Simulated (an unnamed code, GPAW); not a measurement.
# How Pb2SO (model structure) absorbs and reflects light

Aim: the dielectric function of Pb2SO (model structure), and the optical constants that follow from it. The structure is a model built here, which may or may not match a known phase. It was built so: 1 of the 2 S atoms of the cell replaced by O in the Cmcm structure of PbS. The cell is first relaxed with the unnamed code.

Calculated with GPAW 26.7.0; DFT, LDA, plane-wave PAW (GPAW data sets), scalar-relativistic, RPA, optical limit.

### Step 1. Starting point

It takes space group Amm2 (No. 38, orthorhombic). The conventional cell has a = 3.980 Å, b = 3.869 Å, c = 11.145 Å, α = 90.00°, β = 90.00°, γ = 90.00°. Pb has 1 O at 2.50 Å and 4 S at 2.78 Å nearest. Nearest to Pb lie 1 S at 2.50 Å and 4 O at 2.78 Å. Nearest to S lie 5 Pb at 2.50 to 2.78 Å. O has 5 Pb at 2.50 to 2.78 Å nearest. 1 of the 2 S atoms of the cell replaced by O in the Cmcm structure of PbS. Farther neighbours and most contacts between anions are not listed.

### Step 2. Relaxation

Spectra hang on bond lengths, so the cell is first brought to its minimum.

This step: DFT, LDA, plane-wave PAW, default files, scalar-relativistic, relaxation (unnamed code).

Contents of input.yaml:

```yaml
crystal:
  lattice:
    - [1.93452174, -5.57238348, 0.0]
    - [1.93452174, 5.57238348, 0.0]
    - [0.0, 0.0, 3.98010946]
  atoms:
    - { symbol: Pb, position: [0.13056335, 0.86943665, 0.25] }
    - { symbol: Pb, position: [0.86943665, 0.13056335, 0.75] }
    - { symbol: S, position: [0.64520291, 0.35479709, 0.75] }
    - { symbol: O, position: [0.35479709, 0.64520291, 0.25] }
kpoints:
  mp_grid: { grid: [6, 6, 6] }
scf:
  occupations: { method: fermi_dirac, width: 0.05 }
hamiltonian:
  xc: lda
output:
  forces: true
  stress: true
  write_density: true
  write_potential: true
  elf: true
  volumetric_format: npy
relax:
  f_tol: 0.02
  max_steps: 50
  cell: {}
```

Launch:

```console
$ dft run input.yaml --threads 1 --pin off --max-ram 4096MiB --backend cpu --events-out ev --progress --plain --runs-dir out
```

Numbers of over 12 decimals in the logs are rounded to 6 here.

The log of the run:

```text
Engine: dft, aarch64-unknown-linux-gnu
Pseudopotentials: kind: paw
Pseudopotential: Pb, paw, valence charge 14, recommended cutoff 420 eV (normal), Pb.paw
Pseudopotential: S, paw, valence charge 6, recommended cutoff 420 eV (normal), S.paw
Pseudopotential: O, paw, valence charge 6, recommended cutoff 420 eV (normal), O.paw
Functional definition: SPW92
  exchange = slater_x
  correlation = pw_c
Crystal: 4 atoms, lattice volume = 85.810 Å³
Basis set: ecut = 420 eV, 1685 PW (Γ)
Bands: 24, of which v1, the nominal top of the filled ones, is band 20 counted from 1 (19 counted from 0)
Symmetry: 4 space group operations
Space group: Amm2 (ITA 38), of the structure as read, at distance tolerance 4.4e-5 Å
k-points: 52 of 216 (time reversal used)
Non-local potential: Pb, projectors of the file, l = 0: 2, l = 1: 2, l = 2: 2, l = 3: 2
Non-local potential: S, projectors of the file, l = 0: 2, l = 1: 2, l = 2: 2
Non-local potential: O, projectors of the file, l = 0: 2, l = 1: 2, l = 2: 1
PAW form: soft (Blöchl's): semilocal exchange-correlation on the pseudo side does not see the compensation charge
PAW frozen core: Pb, regenerated for the run's functional, and the local potential with it (the file was generated under x = pbe(κ = 0.804, μ = 0.219515), c = pbe(β = 0.066725))
PAW frozen core: S, regenerated for the run's functional, and the local potential with it (the file was generated under x = pbe(κ = 0.804, μ = 0.219515), c = pbe(β = 0.066725))
PAW frozen core: O, regenerated for the run's functional, and the local potential with it (the file was generated under x = pbe(κ = 0.804, μ = 0.219515), c = pbe(β = 0.066725))
PAW one-centre angular grid: Pb, 590 points (default); XC on 64 Gauss nodes
PAW one-centre angular grid: S, 110 points (default); XC on 64 Gauss nodes
PAW one-centre angular grid: O, 110 points (default); XC on 64 Gauss nodes
Initial density: superposition of atomic densities (neutral atoms: chi_scale 0, normalization atom), corrected by the library's trained network
Initial wavefunctions: pseudopotential atomic-orbital guess
Functional: x = slater, c = lda
SCF iter   1: F=—  HF=-24629.059802 eV  |F-HF|=—  |Δ(HF+E_count)|=         —  Δρ=1.29e-2  dr2=1.58e-1  ethr=1.77e-3  ⟨swp⟩=7.2  Hψ=6362  notcnv=0
preconditioner: auto → Resta (q_TF=auto, 2.402 Å⁻¹)  ε∞=4.1  [insulator: Δε(μ)=0.449 eV  Ē_g=14.306 eV  σ=0.050 eV  W_gap=0.98  n_scr=26 (ndim 8)  ℏωp=25.4 eV  f_vac=0.000  D(μ)=0.01/eV (n_scr^D=0)  ε∞_Penn≈4.1]
SCF iter   2: F=—  HF=-24629.031007 eV  |F-HF|=—  |Δ(HF+E_count)|=   2.88e-2  Δρ=5.02e-3  dr2=2.70e-2  ethr=3.95e-4  ⟨swp⟩=2.0  Hψ=1863  notcnv=0
SCF iter   3: F=—  HF=-24629.025088 eV  |F-HF|=—  |Δ(HF+E_count)|=   5.92e-3  Δρ=8.20e-4  dr2=6.19e-4  ethr=6.75e-5  ⟨swp⟩=2.0  Hψ=1631  notcnv=0
SCF iter   4: F=—  HF=-24629.024934 eV  |F-HF|=—  |Δ(HF+E_count)|=   1.54e-4  Δρ=1.36e-4  dr2=1.56e-5  ethr=1.55e-6  ⟨swp⟩=2.2  Hψ=1841  notcnv=0
SCF iter   5: F=—  HF=-24629.024927 eV  |F-HF|=—  |Δ(HF+E_count)|=   6.95e-6  Δρ=3.53e-5  dr2=1.02e-6  ethr=3.89e-8  ⟨swp⟩=2.1  Hψ=2244  notcnv=0
SCF iter   6: F=-24629.024927 eV  HF=-24629.024927 eV  |F-HF|=4.50e-8  |Δ(HF+E_count)|=   4.05e-8  Δρ=7.04e-6  dr2=7.01e-8  ethr=2.50e-10  ⟨swp⟩=9.9  Hψ=8986  notcnv=0
SCF 1 converged in 6 iterations: F = -24629.024927 eV  dr2 = 7.01e-8
  greatest PAW one-centre occupation: 0.982 electrons in one spin orbital (limit 2), on the Pb atom at site 1 (counted from 0), in its partial waves of l = 2
relax step   1: F+E_penalty+E_count = -24629.02492682 eV  Δ(F+E_penalty+E_count) = +0.000e0 eV  max|allowed force component| = 1.198e0 eV/Å  Δτ_max = 0.0000 Å  P = -1.307 GPa  Ω = 85.810 Å³  (6 SCF iters, dr2 threshold 1.00e-7 eV, accepted)
Crystal: 4 atoms, lattice volume = 83.387 Å³
Basis set: ecut = 420 eV, 1649 PW (Γ)
Initial density: handed on by an earlier stage of this run
Initial wavefunctions: those handed on with the density
iter 1 solved again at ethr=3.37e-4 eV; its pass at ethr=3.10e-3 eV (dr2=1.35e-1 eV) is discarded
SCF iter   1: F=—  HF=-24629.326112 eV  |F-HF|=—  |Δ(HF+E_count)|=         —  Δρ=1.36e-2  dr2=1.34e-1  ethr=3.37e-4  ⟨swp⟩=1.4  Hψ=8365  notcnv=0
preconditioner: auto → Resta (q_TF=auto, 2.414 Å⁻¹)  ε∞=4.2  [insulator: Δε(μ)=0.304 eV  Ē_g=14.446 eV  σ=0.050 eV  W_gap=0.90  n_scr=26 (ndim 8)  ℏωp=25.7 eV  f_vac=0.000  D(μ)=0.03/eV (n_scr^D=0)  ε∞_Penn≈4.2]
SCF iter   2: F=—  HF=-24629.293127 eV  |F-HF|=—  |Δ(HF+E_count)|=   3.30e-2  Δρ=5.88e-3  dr2=3.12e-2  ethr=3.35e-4  ⟨swp⟩=3.2  Hψ=2349  notcnv=0
SCF iter   3: F=—  HF=-24629.284339 eV  |F-HF|=—  |Δ(HF+E_count)|=   8.79e-3  Δρ=9.56e-4  dr2=1.44e-3  ethr=7.79e-5  ⟨swp⟩=2.5  Hψ=2045  notcnv=0
SCF iter   4: F=—  HF=-24629.284025 eV  |F-HF|=—  |Δ(HF+E_count)|=   3.15e-4  Δρ=1.76e-4  dr2=3.31e-5  ethr=3.60e-6  ⟨swp⟩=2.0  Hψ=1695  notcnv=0
SCF iter   5: F=—  HF=-24629.284026 eV  |F-HF|=—  |Δ(HF+E_count)|=   9.84e-7  Δρ=4.63e-5  dr2=1.82e-6  ethr=8.28e-8  ⟨swp⟩=2.1  Hψ=2235  notcnv=0
SCF iter   6: F=-24629.284026 eV  HF=-24629.284026 eV  |F-HF|=2.62e-8  |Δ(HF+E_count)|=   6.39e-8  Δρ=9.99e-6  dr2=8.12e-8  ethr=1.00e-9  ⟨swp⟩=10.0  Hψ=9268  notcnv=0
SCF 2 converged in 6 iterations: F = -24629.284026 eV  dr2 = 8.12e-8
relax step   2: F+E_penalty+E_count = -24629.28402583 eV  Δ(F+E_penalty+E_count) = -2.591e-1 eV  max|allowed force component| = 3.099e-1 eV/Å  Δτ_max = 0.1946 Å  P = +0.483 GPa  Ω = 83.387 Å³  energy of the carried Pulay correction = +3.245e-3 eV  (6 SCF iters, dr2 threshold 4.00e-7 eV, accepted)
Crystal: 4 atoms, lattice volume = 84.243 Å³
iter 1 solved again at ethr=8.26e-5 eV; its pass at ethr=3.10e-3 eV (dr2=3.31e-2 eV) is discarded
SCF iter   1: F=—  HF=-24629.273824 eV  |F-HF|=—  |Δ(HF+E_count)|=         —  Δρ=6.46e-3  dr2=3.30e-2  ethr=8.26e-5  ⟨swp⟩=1.8  Hψ=8459  notcnv=0
preconditioner: auto → Resta (q_TF=auto, 2.410 Å⁻¹)  ε∞=4.1  [insulator: Δε(μ)=0.117 eV  Ē_g=14.527 eV  σ=0.050 eV  W_gap=0.51  n_scr=26 (ndim 8)  ℏωp=25.6 eV  f_vac=0.003  D(μ)=0.26/eV (n_scr^D=0)  ε∞_Penn≈4.1]
SCF iter   2: F=—  HF=-24629.265639 eV  |F-HF|=—  |Δ(HF+E_count)|=   8.18e-3  Δρ=3.36e-3  dr2=9.63e-3  ethr=8.24e-5  ⟨swp⟩=1.7  Hψ=1320  notcnv=0
preconditioner: auto → Kerker (q_TF=auto, 2.410 Å⁻¹)  [metal: Δε(μ)=0.103 eV  Ē_g=14.499 eV  σ=0.050 eV  W_gap=0.46  n_scr=26 (ndim 8)  ℏωp=25.6 eV  f_vac=0.003  D(μ)=0.28/eV (n_scr^D=0)]
SCF iter   3: F=—  HF=-24629.262469 eV  |F-HF|=—  |Δ(HF+E_count)|=   3.17e-3  Δρ=4.31e-4  dr2=4.11e-4  ethr=2.41e-5  ⟨swp⟩=2.3  Hψ=1862  notcnv=0
[...]
relax step   3: F+E_penalty+E_count = -24629.26237220 eV  Δ(F+E_penalty+E_count) = +2.165e-2 eV  max|allowed force component| = 9.032e-1 eV/Å  Δτ_max = 0.1321 Å  P = +1.803 GPa  Ω = 84.243 Å³  energy of the carried Pulay correction = +2.088e-3 eV  (6 SCF iters, dr2 threshold 4.00e-7 eV, rejected (line search))
[...]
relax step   4: F+E_penalty+E_count = -24629.30084385 eV  Δ(F+E_penalty+E_count) = -1.682e-2 eV  max|allowed force component| = 4.529e-2 eV/Å  Δτ_max = 0.0661 Å  P = -0.164 GPa  Ω = 84.522 Å³  energy of the carried Pulay correction = +1.714e-3 eV  (8 SCF iters, accepted)
[...]
relax step   5: F+E_penalty+E_count = -24629.30266216 eV  Δ(F+E_penalty+E_count) = -1.818e-3 eV  max|allowed force component| = 2.803e-2 eV/Å  Δτ_max = 0.0138 Å  P = +0.121 GPa  Ω = 84.024 Å³  energy of the carried Pulay correction = +2.383e-3 eV  (6 SCF iters, dr2 threshold 4.00e-7 eV, accepted)
[...]
relax step   6: F+E_penalty+E_count = -24629.30262149 eV  Δ(F+E_penalty+E_count) = +4.067e-5 eV  max|allowed force component| = 1.998e-2 eV/Å  Δτ_max = 0.0041 Å  P = -0.020 GPa  Ω = 84.183 Å³  energy of the carried Pulay correction = +2.169e-3 eV  (6 SCF iters, dr2 threshold 9.70e-8 eV, accepted)
[...]
relax step   7: F+E_penalty+E_count = -24629.30275001 eV  Δ(F+E_penalty+E_count) = -1.285e-4 eV  max|allowed force component| = 1.288e-3 eV/Å  Δτ_max = 0.0018 Å  P = -0.003 GPa  Ω = 84.119 Å³  energy of the carried Pulay correction = +2.255e-3 eV  (6 SCF iters, accepted)
[...]
relax step   8: F+E_penalty+E_count = -24629.30078500 eV  Δ(F+E_penalty+E_count) = +1.965e-3 eV  max|allowed force component| = 1.338e-3 eV/Å  Δτ_max = 0.0000 Å  P = -0.039 GPa  Ω = 84.119 Å³  stress off target by 5.22e-2 GPa  SCF on the basis re-selected at this cell (its energy is not comparable with the rows above)  (8 SCF iters)
[...]
relax step   9: F+E_penalty+E_count = -24629.30089664 eV  Δ(F+E_penalty+E_count) = -1.116e-4 eV  max|allowed force component| = 3.025e-4 eV/Å  Δτ_max = 0.0018 Å  P = -0.002 GPa  Ω = 84.045 Å³  energy of the carried Pulay correction = +9.808e-5 eV  (6 SCF iters, accepted)
iter 1 solved again at ethr=1.05e-7 eV; its pass at ethr=3.10e-3 eV (dr2=4.20e-5 eV) is discarded
SCF iter   1: F=—  HF=-24629.300800 eV  |F-HF|=—  |Δ(HF+E_count)|=         —  Δρ=5.73e-6  dr2=6.27e-9  ethr=1.05e-7  ⟨swp⟩=3.8  Hψ=9972  notcnv=0
eigensolver tolerance schedule: the retry pair's looser diagonalisation over-reported the residual by 6706.00 of it (diagonalisation noise at 0.29 of the residual, at the tolerance the schedule requests for it); recorded, not acted on — ethr = c·dr2/N_el stays at c = 1.0e-1
preconditioner: auto → Resta (q_TF=auto, 2.411 Å⁻¹)  ε∞=4.2  [insulator: Δε(μ)=0.135 eV  Ē_g=14.425 eV  σ=0.050 eV  W_gap=0.52  n_scr=26 (ndim 8)  ℏωp=25.6 eV  f_vac=0.000  D(μ)=0.20/eV (n_scr^D=0)  ε∞_Penn≈4.2]
SCF iter   2: F=—  HF=-24629.300795 eV  |F-HF|=—  |Δ(HF+E_count)|=   5.07e-6  Δρ=2.59e-6  dr2=8.64e-10  ethr=1.57e-11  ⟨swp⟩=3.6  Hψ=3028  notcnv=0
SCF iter   3: F=—  HF=-24629.300795 eV  |F-HF|=—  |Δ(HF+E_count)|=  3.71e-10  Δρ=1.01e-6  dr2=1.51e-10  ethr=2.16e-12  ⟨swp⟩=1.5  Hψ=1498  notcnv=0
iter 4 did not close the SCF: its close was put off for the readings that it lacked (scf_convergence_deferred on its scf_iter line)
SCF iter   4: F=-24629.300795 eV  HF=-24629.300795 eV  |F-HF|=7.28e-12  |Δ(HF+E_count)|=  8.73e-11  Δρ=1.70e-7  dr2=6.64e-12  ethr=1.00e-12  ⟨swp⟩=1.0  Hψ=1250  notcnv=0
iter 5 did not close the SCF: its close was put off for the readings that it lacked (scf_convergence_deferred on its scf_iter line)
SCF iter   5: F=-24629.300795 eV  HF=-24629.300795 eV  |F-HF|=3.64e-12  |Δ(HF+E_count)|=  3.64e-12  Δρ=2.11e-8  dr2=3.13e-13  ethr=1.00e-12  ⟨swp⟩=1.0  Hψ=1248  notcnv=0
iter 6 did not close the SCF: its close was put off for the readings that it lacked (scf_convergence_deferred on its scf_iter line)
SCF iter   6: F=-24629.300795 eV  HF=-24629.300795 eV  |F-HF|=0.00e0  |Δ(HF+E_count)|=  7.28e-12  Δρ=4.20e-9  dr2=2.03e-14  ethr=1.00e-12  ⟨swp⟩=1.0  Hψ=1248  notcnv=0
iter 7 did not close the SCF: its close was put off for the readings that it lacked (scf_convergence_deferred on its scf_iter line)
SCF iter   7: F=-24629.300795 eV  HF=-24629.300795 eV  |F-HF|=1.09e-11  |Δ(HF+E_count)|=  1.09e-11  Δρ=1.39e-9  dr2=2.29e-15  ethr=1.00e-12  ⟨swp⟩=1.0  Hψ=1248  notcnv=0
SCF iter   8: F=-24629.300795 eV  HF=-24629.300795 eV  |F-HF|=7.28e-12  |Δ(HF+E_count)|=  3.64e-12  Δρ=9.36e-10  dr2=8.87e-16  ethr=1.00e-12  ⟨swp⟩=4.3  Hψ=4917  notcnv=0
SCF 10 converged in 8 iterations: F = -24629.300795 eV  dr2 = 8.87e-16
relax step  10: F+E_penalty+E_count = -24629.30079476 eV  Δ(F+E_penalty+E_count) = +1.019e-4 eV  max|allowed force component| = 3.041e-4 eV/Å  Δτ_max = 0.0000 Å  P = -0.003 GPa  Ω = 84.045 Å³  stress off target by 5.23e-3 GPa  SCF on the basis re-selected at this cell (its energy is not comparable with the rows above)  (8 SCF iters)
basis re-selected at this cell: Δ(F+E_penalty+E_count) = +1.019e-4 eV, ΔP = -0.001 GPa vs the last step (what re-selecting the basis moved, of the pressure what is left beyond the Pulay correction that the steps carried, after the strain that the cell walked since its last selection, with what the two solves' SCF thresholds leave and, on support functions, any second-order correction that the steps lacked; it is no m [...]
SCF converged after 8 iterations
Free energy (F): -24629.300795 eV
Harris-Foulkes:  -24629.300795 eV  (|F-HF|=7.28e-12)
Internal energy: -24629.299075 eV  (E = F + TS)
E sigma→0 (E₀):  -24629.299935 eV
Entropy (-TS):   -0.001719 eV (-0.430 meV/atom)
Fermi energy:    9.682712 eV
--- Per-component energies (eV) ---
  E_band       = -77.511765
  E_kinetic    = 857.808403
  E_local      = -2506.571030  (includes V_loc(G=0)·N_el)
  E_nonlocal   = 788.564745
  E_hartree    = 971.460275
  E_xc         = -608.268337
  E_vxc        = -449.415650  (∫ρ·V_xc dr)
  E_paw        = -20918.231250  (= ΣΔE_a)
  E_vpaw       = -710.821235  (= ΣTr[D̂ρ^β])
  E_aug_tail   = 0.002452  (compensation charges beyond the density's cutoff)
  E_ewald      = -3214.159026
  E_core_change = 0.094692  (= ΣΔE_core)
  E_smearing   = -0.001719  (= −TS)
  E_closure    = 0.000000  (closes the sum)
  Σ components = -24629.300795   (vs F -24629.300795, Δ=0.00e0)
--- Forces (eV/Å), atoms counted from 1 ---
  atom   1  Pb     0.00000000    -0.00011705     0.00000000
  atom   2  Pb     0.00000000    -0.00026963     0.00000000
  atom   3  S      0.00000000     0.00030495     0.00000000
  atom   4  O      0.00000000     0.00008515     0.00000000
  max |Σ_I F_I| component: 3.43e-6 eV/Å
--- Stress (GPa, compression-positive) ---
       -0.001793       0.000000       0.000000
        0.000000      -0.005228       0.000000
        0.000000       0.000000      -0.001725
  P = ⅓ Tr σ = -0.0029 GPa (-0.029 kbar)
--- Band table (eV; the first three rows and the last of 52) ---
  k-point 0: bands = [... 16 lower, 6.1205, 7.0459, 7.2106, 8.0705, 13.4399, 13.8315, 14.1180, 14.3357]
  k-point 1: bands = [... 16 lower, 6.3677, 7.1825, 7.4912, 8.1328, 12.9092, 13.5692, 13.5798, 13.9583]
  k-point 2: bands = [... 16 lower, 6.9552, 7.4948, 7.7652, 8.9415, 11.3619, 12.1210, 12.8900, 13.3982]
  k-point 51: bands = [... 16 lower, 7.5045, 7.5334, 8.1594, 8.2817, 10.7065, 11.0188, 12.4558, 12.4699]
--- Relaxed structure (8 steps of the walk, 7 accepted, 2 SCFs on fresh bases) ---
  F+E_penalty+E_count = -24629.30079476 eV   max|allowed force component| = 3.041e-4 eV/Å   (the final SCF, on the basis selected at the relaxed cell)
  cell:  # Å, volume = 84.0447 Å³
    - [1.930633, -5.488433, 0.0]
    - [1.930633, 5.488433, 0.0]
    - [0.0, 0.0, 3.965812]
  atoms:
    - { symbol: Pb, position: [0.141133, 0.858867, 0.25] }
    - { symbol: Pb, position: [0.880321, 0.119679, 0.750000] }
    - { symbol: S, position: [0.636991, 0.363009, 0.750000] }
    - { symbol: O, position: [0.341555, 0.658445, 0.25] }
```

Wall time 94 s (1 thread of Arm Neoverse V2, shared host); peak memory 0.37 GiB.

Step by step:

```
step  energy less that of the first step (eV)  largest force component (eV/Å)  pressure (GPa)  volume (Å³)
   1                                   0.0000                          1.1975           -1.31        85.81
   2                                  -0.2591                          0.3099            0.48        83.39
   3                                  -0.2374                          0.9032            1.80        84.24
   4                                  -0.2759                          0.0453           -0.16        84.52
   5                                  -0.2777                          0.0280            0.12        84.02
   6                                  -0.2777                          0.0200           -0.02        84.18
   7                                  -0.2778                          0.0013            0.00        84.12
  8*                                  -0.2759                          0.0013           -0.04        84.12
   9                                  -0.2760                          0.0003            0.00        84.04
 10*                                  -0.2759                          0.0003            0.00        84.04
```

Relaxation steps marked * repeat the geometry before them on a plane-wave basis chosen anew for their cell, so energy and pressure can jump there. Relaxation step 3 was tried and not accepted.

Forces are held to the 4 operations that the run works with; a distortion that breaks them can't arise in this run.

| conventional cell, symmetrised | before | after | change |
| --- | --- | --- | --- |
| a (Å) | 3.980 | 3.966 | -0.4 % |
| b (Å) | 3.869 | 3.861 | -0.2 % |
| c (Å) | 11.145 | 10.977 | -1.5 % |
| volume (Å³/atom) | 21.45 | 21.01 | -2.1 % |

The atoms that moved most (Å, as changes of fractional coordinates times the final cell):

```csv
atom,dx,dy,dz,length
O4,0.000,0.145,0.000,0.145
Pb2,0.000,-0.119,0.000,0.119
Pb1,0.000,-0.116,0.000,0.116
S3,0.000,0.090,0.000,0.090
```

Final coordinates:

```cif
data_structure
_symmetry_space_group_name_H-M 'P 1'
_symmetry_Int_Tables_number 1
_cell_length_a 5.8181
_cell_length_b 5.8181
_cell_length_c 3.9658
_cell_angle_alpha 90.000
_cell_angle_beta 90.000
_cell_angle_gamma 141.240
_cell_volume 84.04
loop_
_atom_site_label
_atom_site_type_symbol
_atom_site_fract_x
_atom_site_fract_y
_atom_site_fract_z
_atom_site_occupancy
Pb1 Pb 0.14113 0.85887 0.25000 1
Pb2 Pb 0.88032 0.11968 0.75000 1
S3 S 0.63699 0.36301 0.75000 1
O4 O 0.34156 0.65844 0.25000 1
```

The relaxation ends with a largest force component of 3.0e-4 eV/Å and a pressure of 0.00 GPa.

[end of part 1 of 3]

[Machine, clock and banner lines and Python warnings are left out of the logs.]

[Logs are printed without paths, hosts, clocks, repeated set-up lines and the standing remarks that a program may print on its own settings, such as how far it seeks lower states.]

[Hosts, paths, dates, database ids (printed as entryN), source tags and the programs' standing remarks are cut or masked in the printed files.]
